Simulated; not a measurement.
**Spin valve Ir(100) / 4 Fe(100) / 4 Ir(100) / 4 Fe(100) / Ir(100) and its spacer series**

Aim: conductance with parallel and antiparallel films against the spacer's thickness, first Ir(100) / 4 Fe(100) / 4 Ir(100) / 4 Fe(100) / Ir(100).

Calculated with an electronic-structure code; plane-wave DFT, PBE, PAW files, collinear spin; ballistic transport by layer matching (Landauer), zero bias; PAW set soft_1.

This is a report of a sequence of runs, with most program output left out.

In doubt: warnings of the run leave room for a lower electronic state (step 2), so energies may not be the lowest and differences between runs may mislead.

### 1. The starting structure

The cell holds 20 atoms: 12 Ir and 8 Fe. Its edges and angles: a = 2.715 Å, b = 2.715 Å, c = 35.819 Å, α = 90.0°, β = 90.0°, γ = 90.0°. It derives from Ir and Fe. Regions: lead, 8 atoms (8 Ir); films, 12 atoms (8 Fe and 4 Ir). The structure is stacked along c, and the current runs across the ab planes.

### 2. Parallel, 4-layer spacer

Two magnetic films with parallel starting moments sit in the lead. A narrow smearing and a dense mesh are used since the coupling energy is a small difference of large numbers. Energies from -0.27 to 0.27 eV in steps of 0.036 eV cover the slope of the Fermi function at 300 K, so the program can form a conductance.

input.yaml reads:

```yaml
crystal:
  lattice:
    - [2.7148657757, 0.0, 0.0]
    - [0.0, 2.7148657757, 0.0]
    - [0.0, 0.0, 35.8189972116]
  atoms:
    - { symbol: Ir, position: [0.0, 0.0, 0.0267972326] }
    - { symbol: Ir, position: [0.5, 0.5, 0.0803916978] }
    - { symbol: Ir, position: [0.0, 0.0, 0.133986163] }
    - { symbol: Ir, position: [0.5, 0.5, 0.1875806282] }
    - { symbol: Fe, position: [0.0, 0.0, 0.2366820119], spin: 3.0 }
    - { symbol: Fe, position: [0.5, 0.5, 0.2812903141], spin: 3.0 }
    - { symbol: Fe, position: [0.0, 0.0, 0.3258986163], spin: 3.0 }
    - { symbol: Fe, position: [0.5, 0.5, 0.3705069185], spin: 3.0 }
    - { symbol: Ir, position: [0.0, 0.0, 0.4196083022] }
    - { symbol: Ir, position: [0.5, 0.5, 0.4732027674] }
    - { symbol: Ir, position: [0.0, 0.0, 0.5267972326] }
    - { symbol: Ir, position: [0.5, 0.5, 0.5803916978] }
    - { symbol: Fe, position: [0.0, 0.0, 0.6294930815], spin: 3.0 }
    - { symbol: Fe, position: [0.5, 0.5, 0.6741013837], spin: 3.0 }
    - { symbol: Fe, position: [0.0, 0.0, 0.7187096859], spin: 3.0 }
    - { symbol: Fe, position: [0.5, 0.5, 0.7633179881], spin: 3.0 }
    - { symbol: Ir, position: [0.0, 0.0, 0.8124193718] }
    - { symbol: Ir, position: [0.5, 0.5, 0.866013837] }
    - { symbol: Ir, position: [0.0, 0.0, 0.9196083022] }
    - { symbol: Ir, position: [0.5, 0.5, 0.9732027674] }
magnetization:
  spin_polarized: true
kpoints:
  mp_grid: { grid: [15, 15, 1] }
hamiltonian:
  xc: pbe
  pseudopotentials: { kind: paw, paw: { folder: soft_1 } }
scf:
  occupations: { method: fermi_dirac, width: 0.05 }
output:
  transmission:
    leads: [[0, 1]]
    kmesh: [24, 24]
    e_range: [-0.27, 0.27]
    de: 0.036
  write_potential: true
  write_density: true
  volumetric_format: npy
```

Run with:

```
$ dft run input.yaml --threads 8 --pin off --max-ram 15360MiB --backend cpu --events-out ev --progress --plain --runs-dir out
```

It took 4.5 min on 8 threads of Intel Xeon at 2.70GHz, shared host; peak memory 4.1 GiB; 26 min of CPU time.

This step gave:

- free energy: -179085.6877 eV
- energy at zero smearing: -179085.6095 eV
- Fermi energy: 22.91 eV
- magnetization: 19.42 μB
- absolute magnetization: 21.02 μB
- cell area: 7.370 Å²
- step of the lead's potential: 17.7 meV
- ballistic conductance of the lead: 2.13e15 S/m²
- estimated errors of the lead's conductance: 0, 7.6, 0.3 % (band edges, k-mesh, distance from neutral)
- lead conductance per cell: 2.029 G₀
- conductance of the junction: 5.44e14 S/m²
- junction conductance per cell: 0.5180 G₀
- estimated errors of the junction's conductance: 0.3, 0.3, 7.9, 22.1, 0.4 % (energy step, band edges, k-mesh, leads' steps, distance from neutral)
- area resistance that the stack adds (contact term taken off, spin by spin): 1.322 fΩ m²

Per spin. The transmission, zone mean by energy, zero at the Fermi level:

```csv
energy (eV),T up,T down
-0.270,0.640,0.329
-0.234,0.591,0.327
-0.198,0.589,0.333
-0.162,0.584,0.381
-0.126,0.594,0.422
-0.090,0.622,0.392
-0.054,0.634,0.378
-0.018,0.673,0.362
0.018,0.673,0.380
0.054,0.659,0.375
0.090,0.597,0.385
0.126,0.591,0.394
0.162,0.582,0.400
0.198,0.611,0.369
0.234,0.631,0.383
0.270,0.601,0.422
```

Per spin. Open channels, zone mean against energy, zero at the Fermi level:

```csv
energy (eV),lead up,lead down
-0.270,1.76,1.78
-0.234,1.78,1.78
-0.198,1.85,1.85
-0.162,1.88,1.88
-0.126,1.94,1.94
-0.090,1.97,1.97
-0.054,2.01,2.01
-0.018,2.06,2.03
0.018,2.03,2.06
0.054,1.99,1.99
0.090,2.03,2.03
0.126,2.03,2.03
0.162,2.03,2.03
0.198,2.16,2.19
0.234,2.15,2.15
0.270,2.09,2.09
```

Transmission over k1 and k2. At -0.0180 eV from the Fermi level (the log's summary may quote the solved energy on the other side of it), spin up.

Ten even steps from '0' (0.00) to '9' (2.05):
```
874380410000400001408347
944413440002020004431444
534045544444044444554043
781411000000000000011418
003512622430403422621530
044506654440404445660544
114402588440404488520441
000402489541514598420400
000404445742424754440400
000403444464246444430400
002400001247274210000420
040004445422922454440004
002400001247274210000420
000403444464246444430400
000404445742424754440400
000402489541514598420400
114402588440404488520441
044506654440404445660544
003512622430403422621530
781411000000000000011418
534045544444044444554043
944413440002020004431444
874380410000400001408347
889570010000000001007598
```
Columns: k1 (b1) from -0.5 to 0.458; rows upwards: k2 (b2) from -0.5 to 0.458.

Open channels over k1 and k2. At -0.0180 eV from the Fermi level (the log's summary may quote the solved energy on the other side of it), spin up.

Ten even steps from '_' (0.00) to '@' (4.00):
```
@@@@##++++__::::++++++++++++++++++::::__++++##@@
@@####++::::::::::++++++++++++++::::::::::++####
++++++::############@@++++++@@############::++++
++++::##::::::::::::##########::::::::::::##::++
____::##::::++++++++++++++++++++++++++::::##::__
__::::##::++++++++++++++++++++++++++++++::##::::
++::::##::++++++++++++++++++++++++++++++::##::::
++++::##::++++++++++++++++++++++++++++++::##::++
++++++##::++++++++++##########++++++++++::##++++
++++++@@##++++++++##############++++++++##@@++++
++++++++##++++++++####@@@@@@####++++++++##++++++
++++++++##++++++++####@@@@@@####++++++++##++++++
++++++++##++++++++####@@@@@@####++++++++##++++++
++++++@@##++++++++##############++++++++##@@++++
++++++##::++++++++++##########++++++++++::##++++
++++::##::++++++++++++++++++++++++++++++::##::++
++::::##::++++++++++++++++++++++++++++++::##::::
__::::##::++++++++++++++++++++++++++++++::##::::
____::##::::++++++++++++++++++++++++++::::##::__
++++::##::::::::::::##########::::::::::::##::++
++++++::############@@++++++@@############::++++
@@####++::::::::::++++++++++++++::::::::::++####
@@@@##++++__::::++++++++++++++++++::::__++++##@@
@@@@@@++++____++++++++++++++++++++++____++++@@@@
```
Columns: k1 (b1) from -0.5 to 0.458; rows upwards: k2 (b2) from -0.5 to 0.458.

The lead's potential steps by 18 meV from period to period, small in itself. The program estimates the junction's conductance to 7.9 % from the k-mesh, 0.4 % from the leads' distance from neutral and 22 % from their steps; more lead layers would test the latter.

By hand: 1/G − 1/G_lead = 1/0.5445 − 1/2.133 = 1.37 fΩ m² with G in 10¹⁵ S/m²; the program, which takes the two spins apart, gives 1.32.

### 3. Antiparallel, 4-layer spacer, alignment antiparallel

The second film's moments are reversed.

input.yaml: that of step 2 with these lines changed.

```diff
@@ -18,6 +18,6 @@
     - { symbol: Ir, position: [0.5, 0.5, 0.5803916978] }
-    - { symbol: Fe, position: [0.0, 0.0, 0.6294930815], spin: 3.0 }
-    - { symbol: Fe, position: [0.5, 0.5, 0.6741013837], spin: 3.0 }
-    - { symbol: Fe, position: [0.0, 0.0, 0.7187096859], spin: 3.0 }
-    - { symbol: Fe, position: [0.5, 0.5, 0.7633179881], spin: 3.0 }
+    - { symbol: Fe, position: [0.0, 0.0, 0.6294930815], spin: -3.0 }
+    - { symbol: Fe, position: [0.5, 0.5, 0.6741013837], spin: -3.0 }
+    - { symbol: Fe, position: [0.0, 0.0, 0.7187096859], spin: -3.0 }
+    - { symbol: Fe, position: [0.5, 0.5, 0.7633179881], spin: -3.0 }
     - { symbol: Ir, position: [0.0, 0.0, 0.8124193718] }
@@ -44 +44,2 @@
   volumetric_format: npy
+  elf: true
```

The job ended after 5.1 min (8 threads; peak memory 4.3 GiB).

This step gave:

* free energy: -179085.7126 eV
* energy at zero smearing: -179085.6384 eV
* Fermi energy: 22.90 eV
* absolute magnetization: 21.27 μB
* step of the lead's potential: 15.6 meV
* estimated errors of the lead's conductance: 0, 7.6, 0.1 % (band edges, k-mesh, distance from neutral)
* lead conductance per cell: 2.026 G₀
* conductance of the junction: 2.83e14 S/m²
* junction conductance per cell: 0.2694 G₀
* estimated errors of the junction's conductance: 0.9, 0.1, 12.6, 55.2, 0.1 % (energy step, band edges, k-mesh, leads' steps, distance from neutral)
* area resistance that the stack adds (contact term taken off, spin by spin): 3.062 fΩ m²

Per spin. Table of transmission, zone mean by energy, zero at the Fermi level:

```csv
energy (eV),T up,T down
-0.270,0.292,0.292
-0.234,0.249,0.248
-0.198,0.277,0.277
-0.162,0.300,0.299
-0.126,0.309,0.308
-0.090,0.271,0.271
-0.054,0.272,0.272
-0.018,0.254,0.254
0.018,0.267,0.266
0.054,0.285,0.286
0.090,0.273,0.273
0.126,0.286,0.286
0.162,0.299,0.299
0.198,0.309,0.309
0.234,0.318,0.318
0.270,0.329,0.329
```

Transmission over k1 and k2. At -0.0180 eV from the Fermi level (the log's summary may quote the solved energy on the other side of it), spin up.

Ten even steps from '_' (0.00) to '@' (1.70):
```
%%**::______________________________________::**
..::==______________________________________==::
________________......::__::......______________
____________________::--__--::__________________
____________----....++++__++++....----__________
__________--======__==::__::==__======--________
__________--====--....______....--====--________
______..__..==--....__..__..__....--==..__..____
______..__..__....____--__--____....__..__..____
______..::++==..______======______..==++::..____
______::--++::__..--==++::++==--..__::++--::____
____________________==::__::==__________________
______::--++::__..--==++::++==--..__::++--::____
______..::++==..______======______..==++::..____
______..__..__....____--__--____....__..__..____
______..__..==--....__..__..__....--==..__..____
__________--====--....______....--====--________
__________--======__==::__::==__======--________
____________----....++++__++++....----__________
____________________::--__--::__________________
________________......::__::......______________
..::==______________________________________==::
%%**::______________________________________::**
@@%%..______________________________________..%%
```
Columns: k1 (b1) from -0.5 to 0.458; rows upwards: k2 (b2) from -0.5 to 0.458.

Transmission over k1 and k2. At -0.0180 eV from the Fermi level (the log's summary may quote the solved energy on the other side of it), spin down.

Ten even steps from '0' (0.00) to '9' (1.70):
```
862000000000000000000026
124000000000000000000042
000000001112021110000000
000000000023032000000000
000000331155055113300000
000003444042024044430000
000003443110001134430000
000101431101010113410100
000101011003030011010100
000125410004440001452100
000235201345254310253200
000000000042024000000000
000235201345254310253200
000125410004440001452100
000101011003030011010100
000101431101010113410100
000003443110001134430000
000003444042024044430000
000000331155055113300000
000000000023032000000000
000000001112021110000000
124000000000000000000042
862000000000000000000026
981000000000000000000018
```
Columns: k1 (b1) from -0.5 to 0.458; rows upwards: k2 (b2) from -0.5 to 0.458.

Spin density in the ca plane at fractional y = 0.000, with atoms of Ir and Fe within 0.2 Å of it.

Ten even steps from '0' (0.0 e/Å³) to '9' (4.9 e/Å³), each cell a mean:
```
00000000000000000000002641000003730000000000
00000000000000000000000110000000200000000000
00000000000000000000000000000000000000000000
00000000000000000000000000000000000000000000
00000000000000000000000000000000000000000000
00000000000000000000000000000000000000000000
00000000000000000000001420000002420000000000
00000000000000000000004861000015951000000000
```
Columns run along c (16.0 Å, from fractional 0.00 to 0.45 of the cell), rows up along a (2.7 Å). Atoms in or near the plane, at fractional coordinates: Ir at (0.03, 0.00), Ir at (0.13, 0.00), Fe at (0.24, 0.00), Fe at (0.33, 0.00), Ir at (0.42, 0.00).

ELF in the ca plane at fractional y = 0.000, with atoms of Ir and Fe within 0.2 Å of it. It is the smooth field of the valence electrons, not physical close to the nuclei.

Ten even steps from '0' (0.14) to '9' (0.88), each cell a mean:
```
22455541000135555210000377202200586101223555
22345421111123543111110122112320132012222454
22222212222211221122221000122232000132222222
12222222222222222222332112332233212332122222
12222112222221221222232101232233101232122221
22234312211212442121221011112221111122222343
22455531101125554211110255102210364102223555
22554541000146445310000498301201697101224544
```
Columns run along c (16.0 Å, from fractional 0.38 to 0.83 of the cell), rows up along a (2.7 Å). Atoms in or near the plane, at fractional coordinates: Ir at (0.42, 0.00), Ir at (0.53, 0.00), Fe at (0.63, 0.00), Fe at (0.72, 0.00), Ir at (0.81, 0.00).

Valence density in the ca plane at fractional y = 0.000, with atoms of Ir and Fe within 0.2 Å of it. It is the smooth field of the valence electrons, not physical close to the nuclei.

Ten steps, logarithmic in the rise over the least value, from '0' (0 e/Å³) to '9' (27 e/Å³), each cell a mean:
```
02577641000136775200002698510003798400014677
01356521000124654100001365310001465200012465
00123210111012332101100111100000111000001233
00111100111001111011110000000000000000000111
00122110111011221001110000000000010000001122
01245421000113543100001243100001343100002354
01467631000135765200001587410002687300013676
02577741000146776300002799610003898500014677
```
Columns run along c (16.0 Å, from fractional 0.38 to 0.83 of the cell), rows up along a (2.7 Å). Atoms in or near the plane, at fractional coordinates: Ir at (0.42, 0.00), Ir at (0.53, 0.00), Fe at (0.63, 0.00), Fe at (0.72, 0.00), Ir at (0.81, 0.00).

The conductance of the junction is 2.8e14 S/m², 48 % under the 5.4e14 S/m² of the last finished run. The estimate from the leads' steps, 55 %, is larger still.

### 4. Magnetoresistance, 4-layer spacer

This step: plane-wave DFT, PBE, PAW files, collinear spin; ballistic transport by layer matching (Landauer), zero bias; (parallel - antiparallel) / antiparallel conductance; PAW set soft_1.

Numbers from this step:

| Quantity | Value |
| --- | --- |
| parallel | 5.44e14 |
| antiparallel | 2.83e14 |
| magnetoresistance | 92.26 % |

Parallel films pass 0.544 and antiparallel ones 0.283×10¹⁵ S/m², a magnetoresistance of 92 %: one spin passes both films easily only when they are parallel.

### 5. Coupling energy, 4-layer spacer

This step: plane-wave DFT, PBE, PAW files, collinear spin; ballistic transport by layer matching (Landauer), zero bias; (E parallel - E antiparallel) / 2A, printed in mJ/m^2; PAW set soft_1.

Numbers from this step:

```
E parallel less E antiparallel : 0.02888 eV
coupling of the two films      : 31.39 mJ/m²
```

The antiparallel state lies lower, by 29 meV per cell.

### 6. Parallel, 5-layer spacer, spacer layers 5

The spacer grows to 5 layers, parallel moments first.

This step: plane-wave DFT, PBE, PAW files, collinear spin; ballistic transport by layer matching (Landauer), zero bias; PAW set soft_1.

System of this step: Ir(100) / 4 Fe(100) / 5 Ir(100) / 4 Fe(100) / Ir(100). The cell holds 22 atoms: 14 Ir and 8 Fe. Its edges and angles: a = 2.715 Å, b = 2.715 Å, c = 39.658 Å, α = 90.0°, β = 90.0°, γ = 90.0°. It derives from Ir and Fe. Regions: lead, 9 atoms (9 Ir); films, 13 atoms (8 Fe and 5 Ir). The structure is stacked along c, and the current runs across the ab planes.

input.yaml reads:

```yaml
crystal:
  lattice:
    - [2.7148657757, 0.0, 0.0]
    - [0.0, 2.7148657757, 0.0]
    - [0.0, 0.0, 39.6583972116]
  atoms:
    - { symbol: Ir, position: [0.0, 0.0, 0.0242029448] }
    - { symbol: Ir, position: [0.5, 0.5, 0.0726088345] }
    - { symbol: Ir, position: [0.0, 0.0, 0.1210147242] }
    - { symbol: Ir, position: [0.5, 0.5, 0.1694206139] }
    - { symbol: Fe, position: [0.0, 0.0, 0.2137684052], spin: 3.0 }
    - { symbol: Fe, position: [0.5, 0.5, 0.2540580983], spin: 3.0 }
    - { symbol: Fe, position: [0.0, 0.0, 0.2943477914], spin: 3.0 }
    - { symbol: Fe, position: [0.5, 0.5, 0.3346374844], spin: 3.0 }
    - { symbol: Ir, position: [0.0, 0.0, 0.3789852758] }
    - { symbol: Ir, position: [0.5, 0.5, 0.4273911655] }
    - { symbol: Ir, position: [0.0, 0.0, 0.4757970552] }
    - { symbol: Ir, position: [0.5, 0.5, 0.5242029448] }
    - { symbol: Ir, position: [0.0, 0.0, 0.5726088345] }
    - { symbol: Fe, position: [0.5, 0.5, 0.6169566259], spin: 3.0 }
    - { symbol: Fe, position: [0.0, 0.0, 0.657246319], spin: 3.0 }
    - { symbol: Fe, position: [0.5, 0.5, 0.697536012], spin: 3.0 }
    - { symbol: Fe, position: [0.0, 0.0, 0.7378257051], spin: 3.0 }
    - { symbol: Ir, position: [0.5, 0.5, 0.7821734965] }
    - { symbol: Ir, position: [0.0, 0.0, 0.8305793861] }
    - { symbol: Ir, position: [0.5, 0.5, 0.8789852758] }
    - { symbol: Ir, position: [0.0, 0.0, 0.9273911655] }
    - { symbol: Ir, position: [0.5, 0.5, 0.9757970552] }
magnetization:
  spin_polarized: true
kpoints:
  mp_grid: { grid: [15, 15, 1] }
hamiltonian:
  xc: pbe
  pseudopotentials: { kind: paw, paw: { folder: soft_1 } }
scf:
  occupations: { method: fermi_dirac, width: 0.05 }
output:
  transmission:
    leads: [[0, 1]]
    kmesh: [24, 24]
    e_range: [-0.27, 0.27]
    de: 0.036
  write_potential: true
  write_density: true
  volumetric_format: npy
```

It took 5.1 min on 8 threads; peak memory 4.9 GiB.

Numbers from this step:

| Property | Result |
| --- | --- |
| free energy | -202959.3700 eV |
| energy at zero smearing | -202959.2922 eV |
| Fermi energy | 23.19 eV |
| magnetization | 19.46 μB |
| absolute magnetization | 21.23 μB |
| step of the lead's potential | 7.3 meV |
| estimated errors of the lead's conductance | 0, 7.6, 0.2 % (band edges, k-mesh, distance from neutral) |
| lead conductance per cell | 2.027 G₀ |
| conductance of the junction | 5.17e14 S/m² |
| junction conductance per cell | 0.4919 G₀ |
| estimated errors of the junction's conductance | 0.3, 0.1, 9.4, 7.8, 0.5 % (energy step, band edges, k-mesh, leads' steps, distance from neutral) |
| area resistance that the stack adds (contact term taken off, spin by spin) | 1.421 fΩ m² |

Per spin. Table of transmission, zone mean by energy, zero at the Fermi level:

```csv
energy (eV),T up,T down
-0.270,0.636,0.328
-0.234,0.597,0.307
-0.198,0.624,0.325
-0.162,0.564,0.326
-0.126,0.559,0.339
-0.090,0.545,0.335
-0.054,0.582,0.346
-0.018,0.630,0.376
0.018,0.643,0.346
0.054,0.629,0.363
0.090,0.642,0.381
0.126,0.600,0.420
0.162,0.636,0.414
0.198,0.622,0.401
0.234,0.705,0.391
0.270,0.691,0.406
```

The conductance of the junction is 5.2e14 S/m², 1.8 times the 2.8e14 S/m² of the last finished run.

[end of part 1 of 2]

[Logs are printed without paths, hosts, clocks, repeated set-up lines and the standing remarks that a program may print on its own settings, such as how far it seeks lower states.]

[Hosts, paths, dates, database ids (printed as entryN), source tags and the programs' standing remarks are cut or masked in the printed files.]
